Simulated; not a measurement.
Computed results, one entry a study.

```xyz
3
Lattice="3.841 0.000 0.000 -1.920 3.326 0.000 0.000 0.000 30.000" Properties=species:S:1:pos:R:3 subject="Lattice dynamics of TePtSe monolayer, Janus" method="DFT PBEsol, scalar-relativistic, plane waves, PAW; PAW set soft_1" program="unnamed code" settings_of_one_run="cutoff 420 eV, 9×9×1 k-mesh, 3×3×1 q-mesh, fixed occupations, PAW set soft 1" cost="5 runs, 24 min in all on 4 threads of Arm Neoverse V2, shared host (the runs of this entry)" notes="Values taken over the cell’s volume include its vacuum. The program’s warnings: phonon interpolation lacks quadrupole term and vibrations at or below zero. In a sheet or slab the interpolated bending branch near Γ is rough, since the rotational sum rule isn’t imposed. The program warns that the interpolation holds no quadrupole term, so branches close to Γ can be off in this crystal. Spin-orbit coupling is left out, which can matter for the heavy elements here. The PAW files were made for PBE and serve the other functionals too. The starting cell was built on a prototype and not taken from a measurement. These are harmonic frequencies at zero temperature: anharmonic shifts, linewidths and thermal expansion are left out." space_group_after_relaxation_within_0p01_a="P3m1" area_per_atom="4.26 Å²" gap_on_the_k_mesh="1.02 eV" highest_optical_mode_at_the_zone_centre_no_lo_to_term="209 cm⁻¹" lowest_optical_zone_centre_mode="152 cm⁻¹" largest_born_charge_third_of_the_trace="1.19 e" lowest_mode_on_the_q_mesh_acoustic_modes_at_gamma_apart="47.0 cm⁻¹" highest_frequency_on_the_path_or_at_a_solved_wavevector="209 cm⁻¹" imaginary_modes_on_the_3x3x1_q_mesh="none"
Pt    0.000    0.000   10.008
Se    0.000    2.217   11.281
Te    1.920    1.109    8.610
```

[Logs are printed without paths, hosts, clocks, repeated set-up lines and the standing remarks that a program may print on its own settings, such as how far it seeks lower states.]

[Hosts, paths, dates, database ids (printed as entryN), source tags and the programs' standing remarks are cut or masked in the printed files.]
